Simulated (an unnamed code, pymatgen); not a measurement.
# TiMn6Sb, a series: Ti on site 6 exchanged with Mn on site 2

Space group Amm2 (no. 38), a = 4.1249 Å, b = 5.9242 Å, c = 8.3803 Å.

| site | atom | x | y | z |
| --- | --- | --- | --- | --- |
| 2b | Sb | 1/2 | 1/2 | 0.1318 |
| 2b | Mn | 1/2 | 1/2 | 0.6280 |
| 4e | Mn | 1/2 | 0.7422 | 0.8812 |
| 2a | Mn | 0 | 1/2 | 0.8660 |
| 4d | Mn | 0 | 0.7645 | 0.1212 |
| 2a | Ti | 0 | 1/2 | 0.3757 |

A made-up structure: cell and coordinates come from a PBE relaxation of a made-up starting structure.

Simulated with pymatgen: kinematic powder X-ray diffraction, neutral independent atoms without anomalous dispersion, Lorentz-polarisation factor of an unpolarised beam without monochromator; no thermal factor.

Radiation: Ag Kα (mean) X-rays, λ = 0.560885 Å; lines of intensity 0.1 or more. Sites are counted in the order of the table. The series: Ti on site 6 exchanged with Mn on site 2. At x = 0.5 the mixed sites hold 0.5 Mn, 0.5 Ti (multiplicity 2); 0.5 Ti, 0.5 Mn (multiplicity 2), and the other members scale with x.

Line positions don't change along the series; relative intensities do.

```
2θ (°)  hkl  x = 0   0.15    0.3    0.5
  6.65  011    4.2    4.3    4.5    4.8
  7.67  002    3.1    2.9    2.7    2.4
  7.80  100    3.0    2.8    2.5    2.3
 10.25  111    7.2    7.5    7.7    8.0
 10.87  020    0.9    0.9    0.9    0.9
 10.95  102    1.5    1.5    1.5    1.5
 12.74  013    1.6    1.6    1.7    1.7
 13.32  022    2.0    1.9    1.8    1.6
 13.39  120    1.6    1.5    1.4    1.2
 14.96  113    1.9    1.9    2.0    2.2
 15.38  004   25.2   25.2   25.2   25.2
 15.45  122  100.0  100.0  100.0  100.0
 15.63  200   24.5   24.5   24.5   24.5
 16.78  031    1.4    1.4    1.5    1.5
 17.00  211    0.9    0.9    1.0    1.0
 17.27  104    1.4    1.4    1.3    1.2
 17.43  202    0.8    0.8    0.7    0.6
 18.53  131    0.6    0.6    0.6    0.6
 18.87  024    0.4    0.4    0.4    0.4
```

Among lines that reach an intensity of 2 and stay in both lists, at x = 0.5 113 rises most in proportion (1.9 to 2.2) and 002 falls most (3.1 to 2.4). Each list is scaled to its own strongest line, so a change of that line moves all others; ratios of lines are what counts.

The contrast between Ti and Mn is 3 electrons for X-rays and 0.29 fm for neutrons (-3.438 and -3.73 fm).

The same ends with neutrons of λ = 1.494 Å (no thermal factor), 2θ from 5° to 55°, the lines of either list (24 at most); a dash means under 0.1:

| 2θ (°) | hkl | x = 0 | 0.5 |
| --- | --- | --- | --- |
| 17.77 | 011 | 66.0 | 64.0 |
| 20.54 | 002 | 19.2 | 20.5 |
| 20.87 | 100 | 18.7 | 19.9 |
| 27.54 | 111 | 38.0 | 36.8 |
| 29.21 | 020 | 10.8 | 10.8 |
| 29.44 | 102 | 22.0 | 22.0 |
| 34.39 | 013 | 15.4 | 14.9 |
| 35.98 | 022 | 13.1 | 14.0 |
| 36.17 | 120 | 13.4 | 14.3 |
| 40.57 | 113 | 22.9 | 22.2 |
| 41.78 | 004 | 25.4 | 25.4 |
| 41.96 | 122 | 100.0 | 100.0 |
| 42.47 | 200 | 24.9 | 24.9 |
| 45.74 | 031 | 6.1 | 5.9 |
| 46.37 | 211 | 21.8 | 21.2 |
| 47.14 | 104 | 8.4 | 9.0 |
| 47.62 | 202 | 8.1 | 8.6 |
| 50.78 | 131 | 22.4 | 21.8 |
| 51.79 | 024 | 7.9 | 7.9 |
| 52.38 | 220 | 7.6 | 7.6 |

Measured cost of this study's runs, whether or not they are used above (TiMn6Sb), all on 4 threads of Arm Neoverse V1, shared host:

| program | run | level | atoms | k-mesh | cutoff | runs | wall time |
| --- | --- | --- | --- | --- | --- | --- | --- |
| pymatgen | X-ray powder pattern | – | – | – | – | 5 | 1.6 s each |
| pymatgen | neutron powder pattern | – | – | – | – | 2 | 1.6 to 1.7 s each |
| unnamed code | cell relaxation | PBE, spin-polarised | 8 | 6×6×6 | 420 eV | 1 | 20 min |

[Logs are printed without paths, hosts, clocks, repeated set-up lines and the standing remarks that a program may print on its own settings, such as how far it seeks lower states.]

[A formula made up here can match a known compound.]
